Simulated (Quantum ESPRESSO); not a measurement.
## Collinear magnetic orders of MnSi15 (Si32 Mn2 d5p43) with Quantum ESPRESSO

The structure is tetragonal, space group P-42m (No. 111). The conventional cell has a = 5.431 Å, b = 5.431 Å, c = 10.862 Å, α = 90.00°, β = 90.00°, γ = 90.00°. Mn has 4 Si at 2.35 Å nearest. Nearest to Si lie 1 Mn at 2.35 Å and 3 Si at 2.35 Å. Nearest to Si lie 4 Si at 2.35 Å. Si has 4 Si at 2.35 Å nearest. Si has 4 Si at 2.35 Å nearest. substitutional dopants on the host's measured lattice, atoms not relaxed. Farther neighbours are not listed.

* method: PBE; plane waves with GBRV 1.5 PBE potentials, no spin-orbit coupling (and 1 further level or step)
* program: Quantum ESPRESSO 7.5
* settings of one run: GBRV 1.5 PBE, potential files Mn: mn_pbe_v1.5.uspp.F.UPF, Si: si_pbe_v1.uspp.F.UPF, cutoff 544.23 eV, 3×3×5 k-mesh, 107 bands, fermi-dirac occupations, smearing width 0.05 eV, collinear spin, SCF threshold 6.40e-8, mesh matched on, starting moments on Mn, summing to 9 μB
* cost: 2 runs, 15 min in all on 4 MPI ranks of AMD EPYC 9B14 (Zen 4), shared host (the runs of this entry)
* notes: The structure was built from a prototype and need not be the compound’s stable phase. The run is spin-polarised, with a total moment of 5.79 μB a cell (absolute 7.40).
* lowest state found: ferromagnetic (from ferro ++)
* largest site moment: 2.77 μB
* next state with moments: antiferromagnetic, 106 meV a seeded atom higher

Only these 2 starts were compared; other wavevectors, canted and longer-period orders were not.

[Hosts, paths, dates, database ids (printed as entryN), source tags and the programs' standing remarks are cut or masked in the printed files.]

[Where a cell is said to come from a database of computed structures, the database is the Materials Project.]
